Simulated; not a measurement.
# BN (honeycomb monolayer): a many-body input that goes wrong, and its mend

What is wrong with this input for BN (honeycomb monolayer)?

Method: G0W0 on PBE, plane waves, PAW; PAW set soft_1.

## 1. Starting point

The cell holds 2 atoms: 1 B and 1 N. Its edges and angles: a = 2.511 Å, b = 2.511 Å, c = 23.200 Å, α = 90.0°, β = 90.0°, γ = 120.0°. Vacuum lies along c.

The structure was relaxed with PBE. The runs that relaxed it are not among those shown. The Coulomb interaction is cut off across the vacuum.

## 2. First try

Contents of input.yaml:

```yaml
crystal:
  lattice:
    - [2.5113596671, 0.0, 0.0]
    - [-1.2556798335, 2.1749012698, 0.0]
    - [0.0, 0.0, 23.2]
  atoms:
    - { symbol: B, position: [0.3333333333, 0.6666666667, 0.4999996742] }
    - { symbol: "N", position: [0.6666666667, 0.3333333333, 0.5000003258] }
  periodic: [true, true, false]
kpoints:
  mp_grid: { grid: [9, 9, 1] }
hamiltonian:
  xc: pbe
  pseudopotentials: { kind: paw, paw: { folder: soft_1 } }
scf:
  occupations: { method: fixed }
gw:
  n_empty_bands: 2
  ecut_chi: 80
  qp_bands: [v2, c2]
  qp_kpoints: band_edges
  screening: { model: contour_deformation }
```

Launch:

```bash
dft run input.yaml --threads 3 --pin off --max-ram 92160MiB --backend cuda --events-out ev --progress --plain --runs-dir out --devices 1 --max-vram 13GiB
```

Numbers of over 12 decimals in the logs are rounded to 6 here.

What it wrote:

```text
Warning: the atoms were moved onto the symmetric positions of the space group found under crystal.symmetry.tolerance 1.0e-5 (fractional; no operation is sought that the atoms, as they stand in a round, miss by more than twice it, and no atom is moved by as much as it), and the run uses the moved positions. Before a round's move an operation carried an atom to 1.51e-5 Å from where it should land, the largest such dist [...]
GPUs: using 1 of 1 available (devices: 1).
Engine: dft, x86_64-unknown-linux-gnu
Pseudopotentials: kind: paw
Pseudopotential: B, paw, valence charge 3, recommended cutoff 420 eV (normal), soft_1/B.paw
Pseudopotential: N, paw, valence charge 5, recommended cutoff 420 eV (normal), soft_1/N.paw
Functional definition: PBE
  parameter kappa = 0.804
  parameter beta = 0.066725
  exchange = pbe_x(kappa = kappa, mu = beta*pi^2/3)
  correlation = pbe_c(beta = beta)
device memory: the entry about to start is reckoned to put 0.9 GiB on a device that reports 28.8 GiB free (of which the cap on the GPU budget leaves the run 13.0 GiB)
GPU FFT provider: cuFFT
GPU libraries: cuBLAS 13.8.2, cuFFT 12.4.0, cuSOLVER 12.3.4
Crystal: 2 atoms, lattice volume = 126.717 Å³
Basis set: ecut = 420 eV, 2471 PW (Γ)
Bands: 8, of which v1, the nominal top of the filled ones, is band 4 counted from 1 (3 counted from 0)
Symmetry: 12 space group operations
Space group: P-6m2 (ITA 187), of the structure as read, at distance tolerance 5.0e-5 Å
k-points: 12 of 81 (time reversal used)
Non-local potential: B, projectors of the file, l = 0: 2, l = 1: 2, l = 2: 1
Non-local potential: N, projectors of the file, l = 0: 2, l = 1: 2, l = 2: 1
PAW form: soft (Blöchl's): semilocal exchange-correlation on the pseudo side does not see the compensation charge
PAW one-centre angular grid: B, 110 points (default); XC on 64 Gauss nodes
PAW one-centre angular grid: N, 110 points (default); XC on 64 Gauss nodes
Initial density: superposition of atomic densities (neutral atoms: chi_scale 0, normalization atom)
Initial wavefunctions: pseudopotential atomic-orbital guess
GPU buffer pool allocated for 51840 grid points (all kernels)
GPU transforms: local potential and band sums: pruned to the plane-wave sphere, on 18×18×160
Functional: x = pbe(κ = 0.804, μ = 0.219515), c = pbe(β = 0.066725)
SCF iter   1: F=—  HF=-544.276553 eV  |F-HF|=—  |Δ(HF+E_count)|=         —  Δρ=6.28e-2  dr2=5.18e0  ethr=3.10e-3  ⟨swp⟩=6.7  Hψ=798  notcnv=0  defer=24
preconditioner: auto → none  [insulator: Δε(μ)=6.509 eV  Ē_g=19.158 eV  n_scr=12 (ndim 8)  ℏωp=9.3 eV  f_vac=0.793  ε∞_Penn≈1.2]
SCF iter   2: F=—  HF=-542.621783 eV  |F-HF|=—  |Δ(HF+E_count)|=    1.65e0  Δρ=3.04e-2  dr2=6.56e-1  ethr=3.10e-3  ⟨swp⟩=4.2  Hψ=370  notcnv=0  defer=22
SCF iter   3: F=—  HF=-542.445153 eV  |F-HF|=—  |Δ(HF+E_count)|=   1.77e-1  Δρ=9.77e-3  dr2=6.82e-2  ethr=3.10e-3  ⟨swp⟩=2.7  Hψ=218  notcnv=0  defer=17
SCF iter   4: F=—  HF=-542.433640 eV  |F-HF|=—  |Δ(HF+E_count)|=   1.15e-2  Δρ=2.61e-3  dr2=3.43e-3  ethr=8.53e-4  ⟨swp⟩=3.1  Hψ=221  notcnv=0  defer=24
SCF iter   5: F=—  HF=-542.434218 eV  |F-HF|=—  |Δ(HF+E_count)|=   5.78e-4  Δρ=2.71e-4  dr2=5.22e-5  ethr=4.28e-5  ⟨swp⟩=3.3  Hψ=187  notcnv=0  defer=24
SCF iter   6: F=—  HF=-542.434246 eV  |F-HF|=—  |Δ(HF+E_count)|=   2.80e-5  Δρ=4.31e-5  dr2=1.49e-6  ethr=6.52e-7  ⟨swp⟩=2.6  Hψ=170  notcnv=0  defer=24
SCF iter   7: F=-542.434246 eV  HF=-542.434246 eV  |F-HF|=3.23e-8  |Δ(HF+E_count)|=   4.92e-7  Δρ=7.32e-6  dr2=4.81e-8  ethr=1.25e-9  ⟨swp⟩=11.9  Hψ=989  notcnv=0
SCF 1 converged in 7 iterations: F = -542.434246 eV  dr2 = 4.81e-8
[...]
device memory: the entry about to start is reckoned to put 1.4 GiB on a device that reports 28.0 GiB free (of which the cap on the GPU budget leaves the run 13.0 GiB)
NSCF: frozen V_eff on 12 k-points
[...]
k-point 1: bands = ["-23.1984", "-10.7056", "-8.1231", "-7.6036", "-0.7196 (-0.7198°)", "0.1471 (0.1341°)", "0.8757", "1.1487"]
  k-point 2: bands = ["-22.5185", "-10.2986", "-9.7855", "-8.5334", "0.4284 (0.4283°)", "1.2159 (1.2092°)", "2.0447", "2.2356"]
  k-point 11: bands = ["-19.8023", "-13.6787", "-12.9717", "-5.8179", "-1.1545", "6.5334", "7.4730", "8.7627"]
  ° read free of the cell's end (the report's vacuum.weakly_bound_levels)
--- G₀W₀: contour deformation, 5 samples at zero and on the imaginary axis and 3 off it, 81 q-points, 2 empty bands' worth ---
  eigenvalues of the whole cell's RPA ε∞ on this k-mesh (on a slab, of 1 + 4πα/V) = 1.0690, 1.3592, 1.3592; static W/v taken at q = 0 is 0.837643
  gw.qp_kpoints: band_edges: 11 of 12 stored k-points solved, in 2 passes; an edge of the gap read off the rows below is read off those points alone
    valence top: of the k-points left out ik 9 came nearest to being solved in a further pass, in band 4 (counted from 1, as in the quasiparticle table): it holds the edge there only if its correction is more favourable than any solved in that band by at least 1.797 eV; those differ by 0.586 eV
    conduction bottom: of the k-points left out ik 9 came nearest to being solved in a further pass, in band 5 (counted from 1, as in the quasiparticle table): it holds the edge there only if its correction is more favourable than any solved in that band by at least 1.754 eV; those differ by 1.749 eV
  `?` marks the rows in doubt; gw_qp.tsv's column doubts and the gw_qp event give each row's grounds
    ik  band        ε_KS         Σx   Σc(E_QP)       V_xc       Z   E_QP_lin       E_QP  E_QP is
     0     3     -7.1671   -23.5773     3.2523   -19.1579  0.8065    -8.3624    -8.3340  root
     0     4     -7.1671   -23.5773     3.2523   -19.1579  0.8065    -8.3624    -8.3340  root
     0     5     -1.1231    -1.4651    -0.9968    -3.8366  0.9151     0.2724     0.2516  root
     0     6     -0.2276    -0.5882    -0.5352    -1.7884  0.9459     0.4403     0.4374  root
     1     3     -8.1231   -23.5115     3.4393   -18.7816  0.7911    -9.4543    -9.4137  root
     1     4     -7.6036   -23.4636     3.3295   -18.9236  0.8003    -8.8465    -8.8141  root
     1     5     -0.7196    -1.4458    -0.9956    -3.8215  0.9144     0.6819     0.6604  root
     1     6      0.1471    -0.6547    -0.5513    -1.9129  0.9439     0.8574     0.8540  root
     2     3     -9.7855   -18.8965     3.8564   -13.9445  0.7014   -10.9450   -10.8811  root
     2     4     -8.5334   -23.3551     3.5264   -18.5227  0.7858    -9.8826    -9.8393  root
     2     5      0.4284    -1.4711    -1.0209    -3.9622  0.9111     1.9258     1.8986  root
     2     6      1.2159    -1.2496    -0.6688    -2.9441  0.9298     2.2513     2.2416  root
     3     3     -9.3938   -23.3615     3.7368   -18.2348  0.7713   -10.8391   -10.7837  root
     3     4     -8.3863   -18.9611     3.2953   -14.6272  0.7431    -9.4608    -9.4249  root
     3     5      1.1995    -7.0619    -2.4927   -12.6145  0.8133     4.6495     4.2593  root ?
[...]
4     5     -0.6844    -6.5963    -2.1182   -11.7721  0.8340     2.6142     2.3733  root ?
     4     6      3.7374    -6.8187    -1.8159   -12.4274  0.8799     7.9246     7.5301  root ?
[...]
6     6      1.7789    -5.2671    -1.8543    -9.6479  0.8411     4.5155     4.3055  root ?
[...]
7     5      0.1371    -7.1139    -2.3613   -12.5993  0.8205     3.5851     3.2613  root ?
     7     6      3.6525    -2.6161    -1.2825    -6.0865  0.8864     5.9425     5.8404  root ?
     8     3    -10.6080   -23.3359     4.0552   -17.7926  0.7469   -12.1789   -12.0961  root
     8     4     -6.5479   -19.9501     2.8283   -16.2922  0.7792    -7.3929    -7.3776  root
     8     5     -1.0023    -6.3294    -2.1114   -11.4872  0.8360     2.2707     2.0441  root ?
     8     6      4.7794    -7.2644    -2.0561   -13.3224  0.8927     9.4121     8.7813  root ?
    10     3    -11.9136   -23.3542     4.4797   -17.3202  0.7089   -13.5785   -13.4680  root ?
    10     4     -6.3557   -19.9321     2.7438   -16.3942  0.7824    -7.1631    -7.1496  root
    10     5     -0.7705    -6.6076    -2.2515   -11.9640  0.8277     2.5942     2.3343  root ?
    10     6      5.8443    -2.8183    -1.4838    -6.7403  0.7999     8.2156     8.2824  root
    11     3    -12.9717   -23.9050     4.9008   -17.2966  0.6846   -14.8145   -14.6792  root ?
    11     4     -5.8179   -20.5768     2.6806   -17.1765  0.7890    -6.5476    -6.5376  root
    11     5     -1.1545    -6.0875    -2.2651   -11.4613  0.8306     2.2002     1.9541  root ?
    11     6      6.5334    -2.4720    -0.4681    -6.7901  0.8153     9.4831    10.3834  root ?
[key lines of the parts left out:]
SCF converged after 7 iterations
Free energy (F): -542.434246 eV
Fermi energy:    -5.817916 eV
```

Elapsed: 8.9 s, on 1 × NVIDIA H100 80GB HBM3 (shared by 6 runs) with 3 threads of AMD EPYC 7R13 (Zen 3), shared host; peak memory 1 GiB.

Reading the cycles: dr2 is the Hartree energy of the density residual (eV), the measure of convergence; HF is the Harris–Foulkes estimate of the energy, which meets the free energy F at convergence.

Q: What is the fault?

The run ended normally, though the input holds a fault or crude settings.

The fault: two empty bands. The screening and the self-energy are sums over empty states, and two bands hold almost none of them; where the cut also splits a degenerate level, the program refuses for that.

It printed a gap of 6.79 eV, which is an artefact of the settings.

## 3. A better input

Now the one-shot GW correction: screening in the RPA, then the self-energy of the levels asked for. This step takes PAW set soft_1 files.

input.yaml, as its differences from that of step 2:

```diff
@@ -10,3 +10,3 @@
 kpoints:
-  mp_grid: { grid: [9, 9, 1] }
+  mp_grid: { grid: [12, 12, 1] }
 hamiltonian:
@@ -17,4 +17,4 @@
 gw:
-  n_empty_bands: 2
-  ecut_chi: 80
+  n_empty_bands: 54
+  ecut_chi: 33.0
   qp_bands: [v2, c2]
```

What it wrote:

```text
[...]
GPUs: using 1 of 1 available (devices: 1).
[...]
GPU FFT provider: cuFFT
GPU libraries: cuBLAS 13.8.2, cuFFT 12.4.0, cuSOLVER 12.3.4
Crystal: 2 atoms, lattice volume = 126.717 Å³
Basis set: ecut = 420 eV, 2471 PW (Γ)
Bands: 8, of which v1, the nominal top of the filled ones, is band 4 counted from 1 (3 counted from 0)
Symmetry: 12 space group operations
[...]
k-points: 19 of 144 (time reversal used)
[...]
GPU buffer pool allocated for 51840 grid points (all kernels)
[...]
SCF iter   1: F=—  HF=-544.276317 eV  |F-HF|=—  |Δ(HF+E_count)|=         —  Δρ=6.28e-2  dr2=5.17e0  ethr=3.10e-3  ⟨swp⟩=6.7  Hψ=1275  notcnv=0  defer=38
[...]
SCF iter   7: F=-542.434268 eV  HF=-542.434268 eV  |F-HF|=2.45e-8  |Δ(HF+E_count)|=   8.13e-7  Δρ=8.70e-6  dr2=4.60e-8  ethr=1.25e-9  ⟨swp⟩=10.9  Hψ=1640  notcnv=0
SCF 1 converged in 7 iterations: F = -542.434268 eV  dr2 = 4.60e-8
[...]
0     4     -7.1673   -23.5711     3.5497   -19.1579  0.8123    -8.0407    -8.0308  root
     0     5     -1.1230    -1.4635    -1.7109    -3.8366  0.9037    -0.4570    -0.4607  root
     0     6     -0.2275    -0.5883    -0.8635    -1.7885  0.9407     0.1099     0.1092  root
     1     3     -7.7249   -23.5224     3.6503   -18.9300  0.8066    -8.6799    -8.6670  root
     1     4     -7.4233   -23.4992     3.5969   -19.0162  0.8099    -8.3201    -8.3093  root
     1     5     -0.8938    -1.4521    -1.7036    -3.8241  0.9034    -0.2215    -0.2254  root
     1     6     -0.0161    -0.6225    -0.8805    -1.8531  0.9395     0.3347     0.3340  root
[...]
4     5      1.1995    -7.0618    -3.4547   -12.6144  0.8111     3.4023     3.2974  root ?
[...]
18     3    -12.9717   -23.9059     5.2892   -17.2967  0.7329   -14.3470   -14.2917  root
    18     4     -5.8180   -20.5681     2.6515   -17.1766  0.8095    -6.5649    -6.5580  root
    18     5     -1.1544    -6.0958    -3.3458   -11.4613  0.8250     0.9269     0.8652  root
    18     6      6.5336    -2.4722    -3.0473    -6.7900  0.9219     7.8916     7.8041  root
[key lines of the parts left out:]
SCF converged after 7 iterations
Free energy (F): -542.434268 eV
Fermi energy:    -5.818036 eV
```

Elapsed: 14 s, on 1 × NVIDIA H100 80GB HBM3 (shared by 6 runs) with 3 threads; peak memory 1 GiB; 18 s of CPU time.

This step gave:

* bands summed: 58
* plane waves in the screening matrix: 51
* q-points in the mesh: 144
* G0W0 gap on the mesh: 6.097 eV
* k of the valence top: 0.3333, 0.3333, 0
* k of the conduction bottom: 0, 0, 0
* starting gap on the mesh: 4.664 eV
* Z at the valence top: 0.8095
* Z at the conduction bottom: 0.9037
* least direct G0W0 gap on the computed points: 7.423 eV

The gap on the mesh goes from 4.66 eV to 6.10 eV, a correction of +1.43 eV, though a band edge has moved to another state.

## 4. What came out

```json
{
 "first try": "converged after 8.9 s",
 "better run": "G0W0 gap on the mesh 6.10 eV (12×12×1 mesh, 54 empty bands, screening to 33 eV, PAW set soft_1 files)"
}
```

The second run differs in: mesh, empty bands and screening cutoff (eV). Bands and cutoff are finite, so the gap is not at the basis limit. The miss can reach some tenths of an eV and take either sign; the mesh is an error of its own. Mesh or cutoff lie under what a gap needs, so these runs test behaviour and cost; their gaps are not to be quoted. The mesh in the plane is coarse for a sheet; gap and any exciton binding can still move on denser ones.

[Paths, hosts, dates, memory and timing lines, banners, echoed tables and standing remarks are left out of the program output.]

[Logs are printed without paths, hosts, clocks, repeated set-up lines and the standing remarks that a program may print on its own settings, such as how far it seeks lower states.]

[Runs of the session that timed out or met a known fault of the program may be left out.]

[Cells called generated may have been cut or substituted from an entry of the Crystallography Open Database or the Materials Project.]

[Hosts, paths, dates, database ids (printed as entryN), source tags and the programs' standing remarks are cut or masked in the printed files.]
